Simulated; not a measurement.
# Simulated STM of 1T-MgI2, 2 layers, AB, part 2 of 3

What would an STM show on 1T-MgI2, 2 layers, AB at several biases?

Plane-wave DFT, r2SCAN-D4, built-in PAW (the session's first sound run).

So far. Step 2 (Relaxing the slab): The lattice constant a goes from 4.200 to 4.165 Å.

## 3. Band densities for the images

This step: plane-wave DFT, r2SCAN-D4, built-in PAW; Tersoff-Hamann images.

In the Tersoff-Hamann model the current follows the density of the states between the Fermi level and the bias, at the tip's place. That density is a faint tail, so the mesh is dense, empty bands are added and converged tightly, and narrow windows give the spectrum.

The cell differs from the one that the last finished run ended in (c 47.984 → 27.325 Å).

Contents of input.yaml:

```yaml
crystal:
  lattice:
    - [4.1648681032, 0.0, 0.0]
    - [-2.0824340516, 3.6068815808, 0.0]
    - [0.0, 0.0, 27.3249153564]
  atoms:
    - { symbol: I, position: [0.6666666667, 0.3333333333, 0.3110714119] }
    - { symbol: Mg, position: [0.0, 0.0, 0.3721015336] }
    - { symbol: I, position: [0.3333333333, 0.6666666667, 0.4331431869] }
    - { symbol: I, position: [0.0, 0.0, 0.5668568131] }
    - { symbol: Mg, position: [0.3333333333, 0.6666666667, 0.6278984664] }
    - { symbol: I, position: [0.6666666667, 0.3333333333, 0.6889285881] }
kpoints:
  mp_grid: { grid: [18, 18, 1] }
hamiltonian:
  xc: r2scan
  dispersion: d4
scf:
  occupations: { method: fermi_dirac, width: 0.05 }
  convergence: { dr2_threshold: 1.0e-09 }
  n_extra_bands: 13
efield:
  axis: 3
  dipole_correction: true
  ramp_position: 0.97
  ramp_width: 0.06
output:
  band_densities:
    - { e_range: [-1.0, 0] }
    - { e_range: [-1.5, 0] }
    - { e_range: [-2.5, 0] }
    - { e_range: [0, 1.0] }
    - { e_range: [0, 1.5] }
    - { e_range: [0, 2.5] }
    - { e_range: [-3.0, -2.8] }
    - { e_range: [-2.8, -2.6] }
    - { e_range: [-2.6, -2.4] }
    - { e_range: [-2.4, -2.2] }
    - { e_range: [-2.2, -2.0] }
    - { e_range: [-2.0, -1.8] }
    - { e_range: [-1.8, -1.6] }
    - { e_range: [-1.6, -1.4] }
    - { e_range: [-1.4, -1.2] }
    - { e_range: [-1.2, -1.0] }
    - { e_range: [-1.0, -0.8] }
    - { e_range: [-0.8, -0.6] }
    - { e_range: [-0.6, -0.4] }
    - { e_range: [-0.4, -0.2] }
    - { e_range: [-0.2, 0.0] }
    - { e_range: [0.0, 0.2] }
    - { e_range: [0.2, 0.4] }
    - { e_range: [0.4, 0.6] }
    - { e_range: [0.6, 0.8] }
    - { e_range: [0.8, 1.0] }
    - { e_range: [1.0, 1.2] }
    - { e_range: [1.2, 1.4] }
    - { e_range: [1.4, 1.6] }
    - { e_range: [1.6, 1.8] }
    - { e_range: [1.8, 2.0] }
    - { e_range: [2.0, 2.2] }
    - { e_range: [2.2, 2.4] }
    - { e_range: [2.4, 2.6] }
    - { e_range: [2.6, 2.8] }
    - { e_range: [2.8, 3.0] }
  band_residual_tolerance: 0.0001
  dos: { projected: true, e_range: [-5, 4] }
  write_potential: true
  write_density: true
  volumetric_format: npy
```

Launch:

```bash
dft run input.yaml --threads 4 --pin off --max-ram 6144MiB --backend cpu --events-out ev --progress --plain --runs-dir out
```

Numbers of over 12 decimals in the logs are rounded to 6 here.

Output:

```text
[...]
Crystal: 6 atoms, lattice volume = 410.480 Å³
Basis set: ecut = 500 eV, 10449 PW (Γ), exchange–correlation on 128×128×800 points (64 copies of the dense FFT grid, shifted against one another)
Bands: 57, of which v1, the nominal top of the filled ones, is band 44 counted from 1 (43 counted from 0)
Symmetry: 6 space group operations
k-points: 37 of 324 (time reversal used)
[...]
SCF iter   1: F=—  HF=-33972.671246 eV  |F-HF|=—  |Δ(HF+E_count)|=         —  Δρ=3.00e-3  dr2=3.40e-2  dr2_τ=4.91e-3  ethr=1.77e-3  p=0.000 e·Å  D=4.24e-14 V/Å  ΔV_dip=-0.00 eV  dr2_dipole=3.03e-8  V_vac-E_F(+/−)=4.79/4.79 eV  ⟨swp⟩=13.2  Hψ=11702  notcnv=0  defer=50
efield: sawtooth ramp at fractional position 0.9700 (set: `efield.ramp_position`, or a place that a band, a saddle search or an elastic batch's reference lends), width 0.0600; the density the first Hamiltonian is built on has a dipole p = 0.000 e·Å; the dipole correction subtracts the counter field D = 4.24e-14 V/Å, which shifts the + side's vacuum level by -0.00 eV against the − side's; the planar-averaged density in the ramp window peaks in size at 1.6e-5 e/Å³
[...]
SCF iter   2: F=—  HF=-33972.736868 eV  |F-HF|=—  |Δ(HF+E_count)|=   6.56e-2  Δρ=1.30e-3  dr2=5.99e-3  dr2_τ=1.64e-4  ethr=3.86e-5  p=-0.000 e·Å  D=-4.89e-5 V/Å  ΔV_dip=0.00 eV  dr2_dipole=4.24e-8  V_vac-E_F(+/−)=4.73/4.73 eV  ⟨swp⟩=2.9  Hψ=4466  notcnv=0  defer=253
[...]
SCF iter  12: F=-33972.738734 eV  HF=-33972.738734 eV  |F-HF|=1.46e-11  |Δ(HF+E_count)|=   1.22e-9  Δρ=2.40e-8  dr2=4.01e-12  dr2_τ=3.13e-14  ethr=1.00e-12  p=-0.000 e·Å  D=-2.59e-7 V/Å  ΔV_dip=0.00 eV  dr2_dipole=7.70e-13  V_vac-E_F(+/−)=4.64/4.64 eV  ⟨swp⟩=8.2  Hψ=7516  notcnv=0
SCF 1 converged in 12 iterations: F = -33972.738734 eV  dr2 = 4.01e-12
[...]
SCF converged after 12 iterations
an eigenvalue changed by more than its tolerance at an iteration that met the thresholds in force, so the SCF went on 2 times, its first undamped step at iteration 10: the last check found none over its tolerance
Free energy (F): -33972.738734 eV
[...]
Internal energy: -33972.738734 eV  (E = F + TS)
E sigma→0 (E₀):  -33972.738734 eV
Fermi energy:    0.979312 eV
Dipole field:    D = 0.000001 V/Å  (p = 0.000001 e·Å, saw-weighted, corrected)
Work function:   Φ+ = 4.6376 eV   Φ− = 4.6376 eV
Levels:          The Fermi level and band energies are counted from a zero that moves with the ramp; work functions are not
[...]
--- Band table (eV; the first three rows and the last of 37) ---
  k-point 0: bands = [... 40 lower, -1.1587, -1.1587, -1.1108, -1.1108, 3.6461, 4.0904, 4.4546, 4.5406, ... 9 higher]
  k-point 1: bands = [... 40 lower, -1.2425, -1.2092, -1.1663, -1.1156, 3.7717, 4.1897, 4.5913, 4.6787, ... 9 higher]
  k-point 2: bands = [... 40 lower, -1.5005, -1.3198, -1.1972, -1.1389, 4.0676, 4.3914, 4.9021, 5.0146, ... 9 higher]
  k-point 36: bands = [... 40 lower, -1.9486, -1.8834, -1.8834, -1.8414, 3.9839, 3.9839, 5.4496, 6.0099, ... 9 higher]
--- Band densities, each state counted as filled ---
  window                                       electrons  max residual (eV)  cut levels
  e_range: [-1, 0]                              0.000000                  -           0
  e_range: [-1.5, 0]                            0.000000                  -           0
  e_range: [-2.5, 0]                            2.722222             3.3e-6           0
  e_range: [0, 1]                               0.000000                  -           0
  e_range: [0, 1.5]                             0.000000                  -           0
  e_range: [0, 2.5]                             0.592593             1.8e-5           0
  e_range: [-3, -2.8]                           2.104938             2.9e-6           0
  e_range: [-2.8, -2.6]                         2.925926             2.8e-6           0
  e_range: [-2.6, -2.4]                         2.438272             2.9e-6           0
  e_range: [-2.4, -2.2]                         1.277778             3.3e-6           0
  e_range: [-2.2, -2]                           0.395062             3.0e-6           0
  e_range: [-2, -1.8]                           0.000000                  -           0
  e_range: [-1.8, -1.6]                         0.000000                  -           0
  e_range: [-1.6, -1.4]                         0.000000                  -           0
  e_range: [-1.4, -1.2]                         0.000000                  -           0
  e_range: [-1.2, -1]                           0.000000                  -           0
  e_range: [-1, -0.8]                           0.000000                  -           0
  e_range: [-0.8, -0.6]                         0.000000                  -           0
  e_range: [-0.6, -0.4]                         0.000000                  -           0
  e_range: [-0.4, -0.2]                         0.000000                  -           0
  e_range: [-0.2, 0]                            0.000000                  -           0
  e_range: [0, 0.2]                             0.000000                  -           0
  e_range: [0.2, 0.4]                           0.000000                  -           0
  e_range: [0.4, 0.6]                           0.000000                  -           0
  e_range: [0.6, 0.8]                           0.000000                  -           0
  e_range: [0.8, 1]                             0.000000                  -           0
  e_range: [1, 1.2]                             0.000000                  -           0
  e_range: [1.2, 1.4]                           0.000000                  -           0
  e_range: [1.4, 1.6]                           0.000000                  -           0
  e_range: [1.6, 1.8]                           0.000000                  -           0
  e_range: [1.8, 2]                             0.000000                  -           0
  e_range: [2, 2.2]                             0.129630             1.8e-5           0
  e_range: [2.2, 2.4]                           0.277778             1.8e-5           0
  e_range: [2.4, 2.6]                           0.370370             1.7e-5           0
  e_range: [2.6, 2.8]                           0.524691             2.2e-5           0
  e_range: [2.8, 3]                             0.777778             2.0e-5           0
```

It took 79 s on 4 threads of Arm Neoverse V2, shared host; peak memory 2.2 GiB.

This step gave:

```yaml
dipole_along_the_normal: 1.28e-6 e·Å
decay_constant_at_minus_2p5_v: 1.431 Å⁻¹
decay_constant_at_plus_2p5_v: 1.122 Å⁻¹
ionisation_energy_upper_face: 6.728 eV
electron_affinity_upper_face: 2.615 eV
```

Tip height over the top atom over a1 and a2. Constant current at the density 2.843e-05 e/Å^3, sample bias +2.5 V.

Ten even steps from '_' (2.23 Å) to '@' (3.32 Å):
```
@@@@@@%%####**++++**####%%@@@@@@
@@@@%%%%##**++++++**##%%%%@@@@@@
@@%%%%##**++++++++**##%%%%@@@@@@
%%####**++++==++++**####%%%%%%%%
####**++++====++++**############
****++++======++++**************
++++++++++++++++++++++++++++++++
++++++++++++++++++==============
++************++==--::::::::--==
**##########**++==::..__..::==++
####%%%%####**++==::____::==++**
%%%%%%%%%%##**++==::..::==++**##
@@@@@@@@%%##**++==::::==++**##%%
@@@@@@@@%%##**++==--==++**##%%@@
@@@@@@@@%%##**++====++**##%%@@@@
@@@@@@@@%%##**++++++**##%%@@@@@@
```
Columns: a1 from 0 to 0.938; rows upwards: a2 from 0 to 0.938.

Tip height over the top atom over a1 and a2. Constant current at the density 9.920e-07 e/Å^3, sample bias +2.5 V.

Ten even steps from '0' (3.84 Å) to '9' (4.79 Å):
```
9998776556778999
9988766566788999
9887665566788999
8776655566778888
7766555566777777
6665555566666666
5555555555555555
5566666554433344
5666666543211234
6777776542000245
7788776531001356
8888876531013567
9999876532235678
9999876543456789
9999876544567899
9999876555678999
```
Columns: a1 from 0 to 0.938; rows upwards: a2 from 0 to 0.938.

Tip height over the top atom over a1 and a2. Constant current at the density 3.874e-05 e/Å^3, sample bias -2.5 V.

Ten even steps from '_' (2.46 Å) to '@' (3.28 Å):
```
__..::--==++++****++++==--::..__
::::::--======++======--::::::::
--------------------------------
++====----::::::----====++++++++
**++==--::::::::--==++**********
**++==--::::::--==++**##########
##**++--::::--++**####%%%%%%%%##
##**==------==**##%%%%@@@@@@%%%%
##++==----==++##%%@@@@@@@@@@@@%%
**++==--==++**##%%@@@@@@@@@@%%##
**==----==**##%%@@@@@@@@@@@@%%##
++--::--++**##%%@@@@@@@@@@%%##**
--::::--++**##%%@@@@@@@@%%##**++
::..::--++**##%%%%@@%%%%##**++--
____::--++**####%%%%####**++--::
____::--++****######****++--::__
```
Columns: a1 from 0 to 0.938; rows upwards: a2 from 0 to 0.938.

Tip height over the top atom over a1 and a2. Constant current at the density 5.244e-07 e/Å^3, sample bias -2.5 V.

Ten even steps from '_' (4.35 Å) to '@' (4.65 Å):
```
____..::--============--::..____
......::::----------::::........
::::::::::::::::::::::::::::::::
----::::::::::::::::::----------
====--::::....::::--====++++++++
++==--::::..::::--==++**********
**==--::::::::--==****########**
**==--::::::--==**##%%%%%%%%%%##
**==--::::--==**##%%@@@@@@@@%%##
++==::::::==++**%%@@@@@@@@@@%%**
==--::::--==**##%%@@@@@@@@%%##**
--::..::--++**##%%@@@@@@%%##**++
::....::--++**##%%@@@@%%##**++--
..__..::--++**##%%%%%%##**++--::
____..::--++****####****++--::..
____..::--==++******++==--::..__
```
Columns: a1 from 0 to 0.938; rows upwards: a2 from 0 to 0.938.

Density over a1 and a2. Constant height 4.5 Å over the top atom, sample bias +2.5 V.

Values in units of 1e-6 e/Å³, 16 rows by 16 columns:
```
1.9 1.8 1.6 1.4 1.2 1.0 0.8 0.8 0.8 0.8 1.0 1.2 1.4 1.6 1.8 1.9
1.7 1.6 1.5 1.3 1.1 0.9 0.8 0.8 0.8 0.9 1.1 1.3 1.5 1.6 1.7 1.8
1.5 1.4 1.3 1.1 1.0 0.9 0.8 0.8 0.9 1.0 1.1 1.3 1.4 1.5 1.6 1.6
1.3 1.2 1.1 1.0 0.9 0.8 0.8 0.8 0.9 1.0 1.1 1.2 1.3 1.4 1.4 1.4
1.1 1.0 0.9 0.9 0.8 0.8 0.8 0.8 0.9 0.9 1.0 1.1 1.1 1.2 1.2 1.1
0.9 0.8 0.8 0.8 0.8 0.8 0.8 0.8 0.8 0.8 0.9 0.9 0.9 0.9 0.9 0.9
0.7 0.8 0.8 0.8 0.8 0.8 0.8 0.8 0.8 0.7 0.7 0.7 0.7 0.7 0.7 0.7
0.7 0.8 0.8 0.9 0.9 0.9 0.8 0.8 0.7 0.6 0.5 0.5 0.5 0.5 0.5 0.6
0.7 0.8 0.9 1.0 1.0 0.9 0.8 0.7 0.6 0.5 0.4 0.3 0.3 0.4 0.5 0.6
0.9 1.0 1.1 1.1 1.1 1.0 0.9 0.7 0.5 0.4 0.3 0.3 0.3 0.4 0.5 0.7
1.1 1.2 1.3 1.3 1.2 1.1 0.9 0.7 0.5 0.3 0.3 0.3 0.3 0.5 0.7 0.9
1.3 1.4 1.5 1.4 1.3 1.1 0.9 0.7 0.5 0.3 0.3 0.3 0.5 0.7 0.9 1.1
1.5 1.6 1.6 1.5 1.4 1.2 0.9 0.7 0.5 0.4 0.4 0.5 0.7 0.9 1.2 1.4
1.7 1.8 1.7 1.6 1.4 1.2 0.9 0.7 0.5 0.5 0.5 0.7 0.9 1.2 1.4 1.6
1.9 1.9 1.8 1.6 1.4 1.1 0.9 0.7 0.6 0.6 0.7 0.9 1.1 1.4 1.6 1.8
1.9 1.9 1.7 1.5 1.3 1.1 0.9 0.7 0.7 0.7 0.9 1.1 1.3 1.5 1.7 1.9
```
Columns: a1 from 0 to 0.938; rows upwards: a2 from 0 to 0.938.

The local density of states 4 A over the top atom by energy, zero at the Fermi level of the run, which the smearing sets inside the gap; values in e/(Å³ eV):

| energy (eV) | mean over the cell | over I (atom 6) | over Mg (atom 5) |
| --- | --- | --- | --- |
| -2.90 | 6.8e-6 | 1.5e-5 | 2.8e-6 |
| -2.70 | 1.7e-5 | 3.6e-5 | 9.0e-6 |
| -2.30 | 6.7e-6 | 1.1e-5 | 4.8e-6 |
| -2.10 | 1.4e-7 | 1.6e-7 | 1.0e-7 |
| -1.70 | 0 | 0 | 0 |
| -1.50 | 0 | 0 | 0 |
| -1.30 | 0 | 0 | 0 |
| -0.90 | 0 | 0 | 0 |
| -0.70 | 0 | 0 | 0 |
| -0.50 | 0 | 0 | 0 |
| -0.10 | 0 | 0 | 0 |
| 0.10 | 0 | 0 | 0 |
| 0.50 | 0 | 0 | 0 |
| 0.70 | 0 | 0 | 0 |
| 0.90 | 0 | 0 | 0 |
| 1.30 | 0 | 0 | 0 |
| 1.50 | 0 | 0 | 0 |
| 1.70 | 0 | 0 | 0 |
| 2.10 | 3.0e-6 | 6.6e-7 | 2.1e-6 |
| 2.30 | 7.4e-6 | 1.6e-6 | 5.8e-6 |
| 2.70 | 5.1e-5 | 4.0e-5 | 5.2e-5 |
| 2.90 | 2.5e-5 | 4.8e-6 | 3.6e-5 |

States from -1 to 0 eV. The planar mean of the window's density stays at 0 e/Å³ for height over the top atom from 1.5 to 6.75 Å.

Projected DOS per atom over height of the atomic layer and energy from the Fermi level. Layers: I Mg I I Mg I from below.

Values in states/eV, 22 rows by 6 columns, each cell a mean:
```
0.00 0.01 0.00 0.00 0.01 0.00
0.20 0.74 0.20 0.20 0.74 0.20
0.25 1.05 0.24 0.24 1.05 0.25
0.12 0.56 0.12 0.12 0.56 0.12
0.03 0.18 0.03 0.03 0.18 0.03
0.00 0.00 0.00 0.00 0.00 0.00
0.00 0.00 0.00 0.00 0.00 0.00
0.00 0.00 0.00 0.00 0.00 0.00
0.00 0.00 0.00 0.00 0.00 0.00
0.00 0.00 0.00 0.00 0.00 0.00
0.00 0.00 0.00 0.00 0.00 0.00
0.00 0.00 0.00 0.00 0.00 0.00
0.00 0.00 0.00 0.00 0.00 0.00
0.00 0.00 0.00 0.00 0.00 0.00
0.10 0.00 0.10 0.10 0.00 0.10
1.85 0.00 2.13 2.13 0.00 1.85
3.37 0.01 3.15 3.15 0.01 3.37
1.83 0.02 1.72 1.72 0.02 1.83
1.88 0.02 1.74 1.74 0.02 1.88
1.09 0.02 1.04 1.04 0.02 1.09
0.69 0.01 0.71 0.71 0.01 0.69
1.59 0.17 1.62 1.62 0.17 1.59
```
Columns: height of the atomic layer (Å) from 8.5 to 18.8 (not evenly spaced); rows upwards: energy from the Fermi level (eV) from -4.97 to 3.92.

Band density in the ca plane at fractional y = 0.000, with atoms of Mg and I within 0.2 Å of it.

Values in Å⁻³, 6 rows by 16 columns, each cell a mean:
```
0.000 0.000 0.000 0.000 0.000 0.000 0.001 0.003 0.002 0.002 0.003 0.001 0.004 0.050 0.047 0.042
0.000 0.000 0.000 0.000 0.000 0.001 0.006 0.014 0.006 0.005 0.013 0.008 0.002 0.020 0.038 0.019
0.000 0.000 0.000 0.000 0.000 0.001 0.013 0.029 0.009 0.008 0.027 0.018 0.002 0.002 0.005 0.003
0.000 0.000 0.000 0.000 0.000 0.001 0.011 0.026 0.009 0.007 0.024 0.016 0.002 0.004 0.010 0.005
0.000 0.000 0.000 0.000 0.000 0.001 0.004 0.010 0.005 0.004 0.009 0.005 0.002 0.030 0.047 0.027
0.000 0.000 0.000 0.000 0.000 0.000 0.001 0.002 0.002 0.002 0.002 0.001 0.005 0.054 0.049 0.045
```
Columns run along c (16.0 Å, from fractional 0.05 to 0.63 of the cell), rows up along a (4.2 Å). Atoms in or near the plane, at fractional coordinates: Mg at (0.37, 0.00), I at (0.57, 0.00).

Band density in the ca plane at fractional y = 0.000, with atoms of Mg and I within 0.2 Å of it.

Ten even steps from '0' (-0.02 × 1e-2 Å⁻³) to '9' (1.41 × 1e-2 Å⁻³), each cell a mean:
```
00000000000000000000147567575200000000120210
00000000000000000000136766774100000012222111
00000000000000000000124677642100000112221122
00000000000000000112112333321122111111211234
00000000000000000123310011001333211111112345
00000000000000001134320000001343211111112345
00000000000000000122211122111232211111111245
00000000000000000011113455532111110112221123
00000000000000000000125777763100000012321111
00000000000000000000146655674200000001221111
00000000000000000000246599575200000000110221
```
Columns run along c (16.0 Å, from fractional 0.05 to 0.63 of the cell), rows up along a (4.2 Å). Atoms in or near the plane, at fractional coordinates: Mg at (0.37, 0.00), I at (0.57, 0.00).

Band density in the ca plane at fractional y = 0.000, with atoms of Mg and I within 0.2 Å of it.

Ten steps, logarithmic in the rise over the least value, from '0' (0.00 × 1e-2 Å⁻³) to '9' (3.58 × 1e-2 Å⁻³), each cell a mean:
```
00000000000000001223343333333333235799999998
00000000000000012345555433455554334689999997
00000000000000123566776544566765444578999986
00000000000000134678887655678877643456777765
00000000000000235688988655678887653334555544
00000000000000235788988755678888653334455434
00000000000000135678887655678887643345666654
00000000000000124567777654567776544467888875
00000000000000013455666544556655434679999987
00000000000000011234444433344443335789999997
00000000000000001122333244233322235799999998
```
Columns run along c (16.0 Å, from fractional 0.05 to 0.63 of the cell), rows up along a (4.2 Å). Atoms in or near the plane, at fractional coordinates: Mg at (0.37, 0.00), I at (0.57, 0.00).

Over the biases and setpoints the corrugation runs from 0.30 to 1.1 Å.

[end of part 2 of 3]

[Logs are printed without paths, hosts, clocks, repeated set-up lines and the standing remarks that a program may print on its own settings, such as how far it seeks lower states.]

[Hosts, paths, dates, database ids (printed as entryN), source tags and the programs' standing remarks are cut or masked in the printed files.]
